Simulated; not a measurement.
Computed results, one entry a study.

```cif
data_lacr3
_symmetry_space_group_name_H-M 'Pm-3m'
_symmetry_Int_Tables_number 221
_cell_length_a 4.0447
_cell_length_b 4.0447
_cell_length_c 4.0447
_cell_angle_alpha 90.000
_cell_angle_beta 90.000
_cell_angle_gamma 90.000
_cell_volume 66.17
loop_
_atom_site_label
_atom_site_type_symbol
_atom_site_symmetry_multiplicity
_atom_site_Wyckoff_symbol
_atom_site_fract_x
_atom_site_fract_y
_atom_site_fract_z
_atom_site_occupancy
La1 La 1 a 0.00000 0.00000 0.00000 1
Cr1 Cr 3 c 0.50000 0.00000 0.50000 1
_calc_subject 'A hypothetical structure for LaCr3'
_calc_method 'DFT, PBEsol, plane-wave PAW, files of the set soft_1, scalar-relativistic, ferromagnetic start, cell and ions relaxed at zero pressure; PAW set soft_1'
_calc_program 'unnamed code'
_calc_settings 'cutoff 420 eV, 7×7×7 k-mesh, Fermi-Dirac occupations, smearing width 0.05 eV, collinear spin, PAW set soft 1, starting moments 0 3 3 3 μB'
_calc_cost '1 run, 9.3 s in all on 4 threads of Arm Neoverse V1, shared host (the runs of this entry)'
_calc_notes 'In doubt: warnings of the run leave room for a lower electronic state, so energies may not be the lowest and differences between runs may mislead. The run is spin-polarised, with a total moment of 6.95 μB a cell (absolute 7.01). The program’s warnings: other magnetic order. Spin-orbit coupling is left out, which can matter for elements this heavy. The program estimates, without running it, that another magnetic order lies lower than the one relaxed here.'
_calc_space_group_relaxed 'Pm-3m'
_calc_conventional_cell 'a = 4.045, b = 4.045, c = 4.045 Å; α = 90.0°, β = 90.0°, γ = 90.0°'
_calc_volume_per_atom '16.54 Å³ (guess 16.84)'
_calc_total_moment '6.95 μB in the cell of 4 atoms'
```

[Logs are printed without paths, hosts, clocks, repeated set-up lines and the standing remarks that a program may print on its own settings, such as how far it seeks lower states.]

[Hosts, paths, dates, database ids (printed as entryN), source tags and the programs' standing remarks are cut or masked in the printed files.]
